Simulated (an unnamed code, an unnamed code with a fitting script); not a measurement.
**Mesh, cutoff and frequencies in RPA: CdTe (F-43m)**

Wanted: convergence and cost of the RPA correlation energy of CdTe (F-43m).

Calculated with the unnamed code; EXX+RPA on LDA, plane waves, norm-conserving pseudopotentials.

This is a report of a sequence of runs, with most program output left out.

The database entry behind the starting cell differs from later determinations by our own check (an axis about 1.1 % short against later determinations), so it need not match the best structure at ambient conditions.

In doubt: RPA on norm-conserving files with a d shell is listed as unsure, so the values of those runs are not to be relied on.

## 1. The starting structure

Symmetry: F-43m, No. 216, cubic system. Conventional cell: a = 6.410 Å, b = 6.410 Å, c = 6.410 Å, α = 90.00°, β = 90.00°, γ = 90.00°. Nearest to Cd lie 4 Te at 2.78 Å. Nearest to Te lie 4 Cd at 2.78 Å. Farther neighbours and most contacts between anions are not listed.

The cell and positions come from the Crystallography Open Database and are kept as given unless a step says otherwise. The program's search for lower electronic states was switched off, so nothing shows that the state found is the lowest. Spin-orbit coupling is left out unless a step names it.

## 2. Base settings, 3×3×3 mesh, cutoffs to 160 eV, 302 empty bands

The RPA correlation energy is summed at several response cutoffs, since it converges slowly from above.

Input file input.yaml:

```yaml
crystal:
  lattice:
    - [0.0, 3.205, 3.205]
    - [3.205, 0.0, 3.205]
    - [3.205, 3.205, 0.0]
  atoms:
    - { symbol: Cd, position: [0.0, 0.0, 0.0] }
    - { symbol: Te, position: [0.75, 0.75, 0.75] }
kpoints:
  mp_grid: { grid: [3, 3, 3] }
hamiltonian:
  xc: lda
  pseudopotentials: { kind: nc, xc_functional: pbe }
scf:
  occupations: { method: fixed }
  lower_state_search: "off"
  convergence: { dr2_threshold: 1.0e-09 }
output:
  rpa_energy:
    ecut_chi_ladder: [96, 112, 128, 144, 160]
    long_wavelength: optical_limit
    n_empty_bands: 302
basis:
  ecutwfc: 1120.0
  xc_grid: 3
```

The run is started by

```console
$ dft run input.yaml --threads 4 --pin off --max-ram 18432MiB --backend cpu --events-out ev --progress --plain --runs-dir out
```

Elapsed: 43 s, on 4 threads of Arm Neoverse V1, shared host; peak memory 2.4 GiB; 2.7 min of CPU time.

This step gave:

```
exact exchange energy  : -596.3848 eV
RPA correlation energy : -51.0074 eV
```

Extrapolated from these cutoffs, the correlation energy is -25.50 eV per atom (fit error 0.34); such a limit moves with the range of cutoffs.

RPA ladder, by row:

```tsv
response cutoff (eV)	mean plane waves	sphere-equivalent cutoff (eV)	correlation energy (eV)
96	142.2	96.71	-34.41
112	178.3	112.4	-37.21
128	215.4	127.6	-39.51
144	254.8	142.7	-41.5
160	300	159.1	-43.38
```

## 3. Base settings, 3×3×3 mesh, cutoffs to 160 eV, 317 empty bands, volume +5 %

The cell differs from the one that the last finished run ended in (a 4.533 → 4.607 Å, b 4.533 → 4.607 Å, c 4.533 → 4.607 Å).

input.yaml, the sections that differ from step 2:

```yaml
crystal:
  lattice:
    - [0.0, 3.2575503236, 3.2575503236]
    - [3.2575503236, 0.0, 3.2575503236]
    - [3.2575503236, 3.2575503236, 0.0]
  atoms:
    - { symbol: Cd, position: [0.0, 0.0, 0.0] }
    - { symbol: Te, position: [0.75, 0.75, 0.75] }
output:
  rpa_energy:
    ecut_chi_ladder: [96, 112, 128, 144, 160]
    long_wavelength: optical_limit
    n_empty_bands: 317
# kpoints, hamiltonian, scf, basis: as in step 2
```

Run time: 49 s. Hardware: 4 threads; peak memory 2.6 GiB.

Numbers from this step:

```yaml
exact_exchange_energy: -595.8677 eV
rpa_correlation_energy: -50.8730 eV
```

Extrapolated from these cutoffs, the correlation energy is -25.44 eV per atom (fit error 0.34); such a limit moves with the range of cutoffs.

RPA ladder, by row:

```tsv
response cutoff (eV)	mean plane waves	sphere-equivalent cutoff (eV)	correlation energy (eV)
96	146	95.29	-34.03
112	186.3	112.1	-37.05
128	229	128.6	-39.57
144	273.7	144.9	-41.67
160	318.9	160.4	-43.41
```

## 4. Response cutoff, 3×3×3 mesh, cutoffs to 90 eV, 127 empty bands

input.yaml, the sections that differ from step 3:

```yaml
crystal:
  lattice:
    - [0.0, 3.205, 3.205]
    - [3.205, 0.0, 3.205]
    - [3.205, 3.205, 0.0]
  atoms:
    - { symbol: Cd, position: [0.0, 0.0, 0.0] }
    - { symbol: Te, position: [0.75, 0.75, 0.75] }
output:
  rpa_energy:
    ecut_chi_ladder: [54, 63, 72, 81, 90]
    long_wavelength: optical_limit
    n_empty_bands: 127
# kpoints, hamiltonian, scf, basis: as in step 3
```

Wall time 17 s (4 threads); peak memory 1 GiB.

This step gave:

```yaml
exact_exchange_energy: -596.3848 eV
rpa_correlation_energy: -40.46 eV
```

Extrapolated from these cutoffs, the correlation energy is -20.23 eV per atom (fit error 0.45); such a limit moves with the range of cutoffs.

## 5. Response cutoff, 3×3×3 mesh, cutoffs to 90 eV, 134 empty bands, volume +5 %

input.yaml, the sections that differ from step 4:

```yaml
crystal:
  lattice:
    - [0.0, 3.2575503236, 3.2575503236]
    - [3.2575503236, 0.0, 3.2575503236]
    - [3.2575503236, 3.2575503236, 0.0]
  atoms:
    - { symbol: Cd, position: [0.0, 0.0, 0.0] }
    - { symbol: Te, position: [0.75, 0.75, 0.75] }
output:
  rpa_energy:
    ecut_chi_ladder: [54, 63, 72, 81, 90]
    long_wavelength: optical_limit
    n_empty_bands: 134
# kpoints, hamiltonian, scf, basis: as in step 4
```

Elapsed: 18 s, on 4 threads; peak memory 1.1 GiB.

This step gave:

| Property | Result |
| --- | --- |
| exact exchange energy | -595.8677 eV |
| RPA correlation energy | -40.31 eV |

Extrapolated from these cutoffs, the correlation energy is -20.16 eV per atom (fit error 0.45); such a limit moves with the range of cutoffs.

## 6. Response cutoff, 3×3×3 mesh, cutoffs to 240 eV, 555 empty bands

input.yaml, the sections that differ from step 5:

```yaml
crystal:
  lattice:
    - [0.0, 3.205, 3.205]
    - [3.205, 0.0, 3.205]
    - [3.205, 3.205, 0.0]
  atoms:
    - { symbol: Cd, position: [0.0, 0.0, 0.0] }
    - { symbol: Te, position: [0.75, 0.75, 0.75] }
output:
  rpa_energy:
    ecut_chi_ladder: [144, 168, 192, 216, 240]
    long_wavelength: optical_limit
    n_empty_bands: 555
# kpoints, hamiltonian, scf, basis: as in step 5
```

Wall time 2.2 min (4 threads); peak memory 5.1 GiB.

Numbers from this step:

| Property | Result |
| --- | --- |
| exact exchange energy | -596.3848 eV |
| RPA correlation energy | -56.5394 eV |

Extrapolated from these cutoffs, the correlation energy is -28.27 eV per atom (fit error 0.25); such a limit moves with the range of cutoffs.

## 7. Response cutoff, 3×3×3 mesh, cutoffs to 240 eV, 583 empty bands, volume +5 %

input.yaml, the sections that differ from step 6:

```yaml
crystal:
  lattice:
    - [0.0, 3.2575503236, 3.2575503236]
    - [3.2575503236, 0.0, 3.2575503236]
    - [3.2575503236, 3.2575503236, 0.0]
  atoms:
    - { symbol: Cd, position: [0.0, 0.0, 0.0] }
    - { symbol: Te, position: [0.75, 0.75, 0.75] }
output:
  rpa_energy:
    ecut_chi_ladder: [144, 168, 192, 216, 240]
    long_wavelength: optical_limit
    n_empty_bands: 583
# kpoints, hamiltonian, scf, basis: as in step 6
```

Elapsed: 2.5 min, on 4 threads; peak memory 5.5 GiB.

Numbers from this step:

```yaml
exact_exchange_energy: -595.8677 eV
rpa_correlation_energy: -56.5106 eV
```

Extrapolated from these cutoffs, the correlation energy is -28.26 eV per atom (fit error 0.24); such a limit moves with the range of cutoffs.

## 8. Bands, 3×3×3 mesh, cutoffs to 160 eV, 27 empty bands

input.yaml, the sections that differ from step 7:

```yaml
crystal:
  lattice:
    - [0.0, 3.205, 3.205]
    - [3.205, 0.0, 3.205]
    - [3.205, 3.205, 0.0]
  atoms:
    - { symbol: Cd, position: [0.0, 0.0, 0.0] }
    - { symbol: Te, position: [0.75, 0.75, 0.75] }
output:
  rpa_energy:
    ecut_chi_ladder: [96, 112, 128, 144, 160]
    long_wavelength: optical_limit
    n_empty_bands: 27
# kpoints, hamiltonian, scf, basis: as in step 7
```

It took 14 s on 4 threads; peak memory 0.53 GiB.

This step gave:

```yaml
exact_exchange_energy: -596.3848 eV
rpa_correlation_energy: -50.1237 eV
```

Extrapolated from these cutoffs, the correlation energy is -25.06 eV per atom (fit error 0.32); such a limit moves with the range of cutoffs.

## 9. Bands, 3×3×3 mesh, cutoffs to 160 eV, 28 empty bands, volume +5 %

input.yaml, the sections that differ from step 8:

```yaml
crystal:
  lattice:
    - [0.0, 3.2575503236, 3.2575503236]
    - [3.2575503236, 0.0, 3.2575503236]
    - [3.2575503236, 3.2575503236, 0.0]
  atoms:
    - { symbol: Cd, position: [0.0, 0.0, 0.0] }
    - { symbol: Te, position: [0.75, 0.75, 0.75] }
output:
  rpa_energy:
    ecut_chi_ladder: [96, 112, 128, 144, 160]
    long_wavelength: optical_limit
    n_empty_bands: 28
# kpoints, hamiltonian, scf, basis: as in step 8
```

It took 14 s on 4 threads; peak memory 0.55 GiB; 49 s of CPU time.

Numbers from this step:

| Quantity | Value |
| --- | --- |
| exact exchange energy | -595.8677 eV |
| RPA correlation energy | -50.0617 eV |

Extrapolated from these cutoffs, the correlation energy is -25.03 eV per atom (fit error 0.32); such a limit moves with the range of cutoffs.

## 10. Bands, 3×3×3 mesh, cutoffs to 160 eV, 91 empty bands

input.yaml, the sections that differ from step 9:

```yaml
crystal:
  lattice:
    - [0.0, 3.205, 3.205]
    - [3.205, 0.0, 3.205]
    - [3.205, 3.205, 0.0]
  atoms:
    - { symbol: Cd, position: [0.0, 0.0, 0.0] }
    - { symbol: Te, position: [0.75, 0.75, 0.75] }
output:
  rpa_energy:
    ecut_chi_ladder: [96, 112, 128, 144, 160]
    long_wavelength: optical_limit
    n_empty_bands: 91
# kpoints, hamiltonian, scf, basis: as in step 9
```

It took 19 s on 4 threads; peak memory 0.81 GiB; 68 s of CPU time.

Numbers from this step:

| Item | Value |
| --- | --- |
| exact exchange energy | -596.3848 eV |
| RPA correlation energy | -50.8031 eV |

Extrapolated from these cutoffs, the correlation energy is -25.40 eV per atom (fit error 0.34); such a limit moves with the range of cutoffs.

## 11. Bands, 3×3×3 mesh, cutoffs to 160 eV, 95 empty bands, volume +5 %

input.yaml, the sections that differ from step 10:

```yaml
crystal:
  lattice:
    - [0.0, 3.2575503236, 3.2575503236]
    - [3.2575503236, 0.0, 3.2575503236]
    - [3.2575503236, 3.2575503236, 0.0]
  atoms:
    - { symbol: Cd, position: [0.0, 0.0, 0.0] }
    - { symbol: Te, position: [0.75, 0.75, 0.75] }
output:
  rpa_energy:
    ecut_chi_ladder: [96, 112, 128, 144, 160]
    long_wavelength: optical_limit
    n_empty_bands: 95
# kpoints, hamiltonian, scf, basis: as in step 10
```

Wall time 20 s (4 threads); peak memory 0.88 GiB.

Numbers from this step:

- exact exchange energy: -595.8677 eV
- RPA correlation energy: -50.6614 eV

Extrapolated from these cutoffs, the correlation energy is -25.33 eV per atom (fit error 0.34); such a limit moves with the range of cutoffs.

## 12. k mesh, 2×2×2 mesh, cutoffs to 160 eV, 302 empty bands

input.yaml, the sections that differ from step 11:

```yaml
crystal:
  lattice:
    - [0.0, 3.205, 3.205]
    - [3.205, 0.0, 3.205]
    - [3.205, 3.205, 0.0]
  atoms:
    - { symbol: Cd, position: [0.0, 0.0, 0.0] }
    - { symbol: Te, position: [0.75, 0.75, 0.75] }
kpoints:
  mp_grid: { grid: [2, 2, 2] }
output:
  rpa_energy:
    ecut_chi_ladder: [96, 112, 128, 144, 160]
    long_wavelength: optical_limit
    n_empty_bands: 302
# hamiltonian, scf, basis: as in step 11
```

Run time: 15 s. Hardware: 4 threads; peak memory 1.2 GiB.

Numbers from this step:

```
exact exchange energy  : -597.2602 eV
RPA correlation energy : -52.1208 eV
```

Extrapolated from these cutoffs, the correlation energy is -26.06 eV per atom (fit error 0.31); such a limit moves with the range of cutoffs.

## 13. k mesh, 2×2×2 mesh, cutoffs to 160 eV, 317 empty bands, volume +5 %

input.yaml, the sections that differ from step 12:

```yaml
crystal:
  lattice:
    - [0.0, 3.2575503236, 3.2575503236]
    - [3.2575503236, 0.0, 3.2575503236]
    - [3.2575503236, 3.2575503236, 0.0]
  atoms:
    - { symbol: Cd, position: [0.0, 0.0, 0.0] }
    - { symbol: Te, position: [0.75, 0.75, 0.75] }
output:
  rpa_energy:
    ecut_chi_ladder: [96, 112, 128, 144, 160]
    long_wavelength: optical_limit
    n_empty_bands: 317
# kpoints, hamiltonian, scf, basis: as in step 12
```

The job ended after 18 s (4 threads; peak memory 1.3 GiB).

Numbers from this step:

| Property | Result |
| --- | --- |
| exact exchange energy | -596.7456 eV |
| RPA correlation energy | -52.3069 eV |

Extrapolated from these cutoffs, the correlation energy is -26.15 eV per atom (fit error 0.33); such a limit moves with the range of cutoffs.

## 14. k mesh, 4×4×4 mesh, cutoffs to 160 eV, 302 empty bands

input.yaml, the sections that differ from step 13:

```yaml
crystal:
  lattice:
    - [0.0, 3.205, 3.205]
    - [3.205, 0.0, 3.205]
    - [3.205, 3.205, 0.0]
  atoms:
    - { symbol: Cd, position: [0.0, 0.0, 0.0] }
    - { symbol: Te, position: [0.75, 0.75, 0.75] }
kpoints:
  mp_grid: { grid: [4, 4, 4] }
output:
  rpa_energy:
    ecut_chi_ladder: [96, 112, 128, 144, 160]
    long_wavelength: optical_limit
    n_empty_bands: 302
# hamiltonian, scf, basis: as in step 13
```

The job ended after 2.3 min (4 threads; peak memory 2.2 GiB; 8.4 min of CPU time).

This step gave:

```yaml
exact_exchange_energy: -596.0967 eV
rpa_correlation_energy: -51.0199 eV
```

Extrapolated from these cutoffs, the correlation energy is -25.51 eV per atom (fit error 0.34); such a limit moves with the range of cutoffs.

## 15. k mesh, 4×4×4 mesh, cutoffs to 160 eV, 317 empty bands, volume +5 %

input.yaml, the sections that differ from step 14:

```yaml
crystal:
  lattice:
    - [0.0, 3.2575503236, 3.2575503236]
    - [3.2575503236, 0.0, 3.2575503236]
    - [3.2575503236, 3.2575503236, 0.0]
  atoms:
    - { symbol: Cd, position: [0.0, 0.0, 0.0] }
    - { symbol: Te, position: [0.75, 0.75, 0.75] }
output:
  rpa_energy:
    ecut_chi_ladder: [96, 112, 128, 144, 160]
    long_wavelength: optical_limit
    n_empty_bands: 317
# kpoints, hamiltonian, scf, basis: as in step 14
```

Elapsed: 2.7 min, on 4 threads; peak memory 2.4 GiB; 10 min of CPU time.

This step gave:

| Quantity | Value |
| --- | --- |
| exact exchange energy | -595.5849 eV |
| RPA correlation energy | -50.7492 eV |

Extrapolated from these cutoffs, the correlation energy is -25.37 eV per atom (fit error 0.35); such a limit moves with the range of cutoffs.

## 16. Long-wave term, 3×3×3 mesh, cutoffs to 160 eV, 302 empty bands

input.yaml, the sections that differ from step 15:

```yaml
crystal:
  lattice:
    - [0.0, 3.205, 3.205]
    - [3.205, 0.0, 3.205]
    - [3.205, 3.205, 0.0]
  atoms:
    - { symbol: Cd, position: [0.0, 0.0, 0.0] }
    - { symbol: Te, position: [0.75, 0.75, 0.75] }
kpoints:
  mp_grid: { grid: [3, 3, 3] }
output:
  rpa_energy:
    ecut_chi_ladder: [96, 112, 128, 144, 160]
    long_wavelength: neglected
    n_empty_bands: 302
# hamiltonian, scf, basis: as in step 15
```

Elapsed: 43 s, on 4 threads; peak memory 2.3 GiB; 2.7 min of CPU time.

Numbers from this step:

| Quantity | Value |
| --- | --- |
| exact exchange energy | -596.7800 eV |
| RPA correlation energy | -50.6048 eV |

Extrapolated from these cutoffs, the correlation energy is -25.30 eV per atom (fit error 0.34); such a limit moves with the range of cutoffs.

## 17. Long-wave term, 3×3×3 mesh, cutoffs to 160 eV, 317 empty bands, volume +5 %

input.yaml, the sections that differ from step 16:

```yaml
crystal:
  lattice:
    - [0.0, 3.2575503236, 3.2575503236]
    - [3.2575503236, 0.0, 3.2575503236]
    - [3.2575503236, 3.2575503236, 0.0]
  atoms:
    - { symbol: Cd, position: [0.0, 0.0, 0.0] }
    - { symbol: Te, position: [0.75, 0.75, 0.75] }
output:
  rpa_energy:
    ecut_chi_ladder: [96, 112, 128, 144, 160]
    long_wavelength: neglected
    n_empty_bands: 317
# kpoints, hamiltonian, scf, basis: as in step 16
```

Wall time 49 s (4 threads); peak memory 2.6 GiB; 3 min of CPU time.

Numbers from this step:

* exact exchange energy: -596.2510 eV
* RPA correlation energy: -50.4784 eV

Extrapolated from these cutoffs, the correlation energy is -25.24 eV per atom (fit error 0.34); such a limit moves with the range of cutoffs.

## 18. Response cutoff, 3×3×3 mesh, cutoffs to 340 eV, 937 empty bands

input.yaml, the sections that differ from step 17:

```yaml
crystal:
  lattice:
    - [0.0, 3.205, 3.205]
    - [3.205, 0.0, 3.205]
    - [3.205, 3.205, 0.0]
  atoms:
    - { symbol: Cd, position: [0.0, 0.0, 0.0] }
    - { symbol: Te, position: [0.75, 0.75, 0.75] }
output:
  rpa_energy:
    ecut_chi_ladder: [204, 238, 272, 306, 340]
    long_wavelength: optical_limit
    n_empty_bands: 937
# kpoints, hamiltonian, scf, basis: as in step 17
```

Run time: 7.5 min. Hardware: 4 threads; peak memory 10 GiB.

Numbers from this step:

| Property | Result |
| --- | --- |
| exact exchange energy | -596.3848 eV |
| RPA correlation energy | -60.2578 eV |

Extrapolated from these cutoffs, the correlation energy is -30.13 eV per atom (fit error 0.21); such a limit moves with the range of cutoffs.

## 19. Response cutoff, 3×3×3 mesh, cutoffs to 340 eV, 984 empty bands, volume +5 %

input.yaml, the sections that differ from step 18:

```yaml
crystal:
  lattice:
    - [0.0, 3.2575503236, 3.2575503236]
    - [3.2575503236, 0.0, 3.2575503236]
    - [3.2575503236, 3.2575503236, 0.0]
  atoms:
    - { symbol: Cd, position: [0.0, 0.0, 0.0] }
    - { symbol: Te, position: [0.75, 0.75, 0.75] }
output:
  rpa_energy:
    ecut_chi_ladder: [204, 238, 272, 306, 340]
    long_wavelength: optical_limit
    n_empty_bands: 984
# kpoints, hamiltonian, scf, basis: as in step 18
```

Elapsed: 8.5 min, on 4 threads; peak memory 11 GiB.

This step gave:

```
exact exchange energy  : -595.8677 eV
RPA correlation energy : -60.1570 eV
```

Extrapolated from these cutoffs, the correlation energy is -30.08 eV per atom (fit error 0.21); such a limit moves with the range of cutoffs.

## 20. Bands, 3×3×3 mesh, cutoffs to 160 eV, 730 empty bands

input.yaml, the sections that differ from step 19:

```yaml
crystal:
  lattice:
    - [0.0, 3.205, 3.205]
    - [3.205, 0.0, 3.205]
    - [3.205, 3.205, 0.0]
  atoms:
    - { symbol: Cd, position: [0.0, 0.0, 0.0] }
    - { symbol: Te, position: [0.75, 0.75, 0.75] }
output:
  rpa_energy:
    ecut_chi_ladder: [96, 112, 128, 144, 160]
    long_wavelength: optical_limit
    n_empty_bands: 730
# kpoints, hamiltonian, scf, basis: as in step 19
```

The job ended after 2.3 min (4 threads; peak memory 6.9 GiB).

This step gave:

```yaml
exact_exchange_energy: -596.3848 eV
rpa_correlation_energy: -51.1862 eV
```

Extrapolated from these cutoffs, the correlation energy is -25.59 eV per atom (fit error 0.34); such a limit moves with the range of cutoffs.

(Continued in part 2 of 2.)

[Paths, hosts, dates, memory and timing lines, banners, echoed tables and standing remarks are left out of the program output.]

[Logs are printed without paths, hosts, clocks, repeated set-up lines and the standing remarks that a program may print on its own settings, such as how far it seeks lower states.]

[Runs of the session that timed out or met a known fault of the program may be left out.]

[Hosts, paths, dates, database ids (printed as entryN), source tags and the programs' standing remarks are cut or masked in the printed files.]
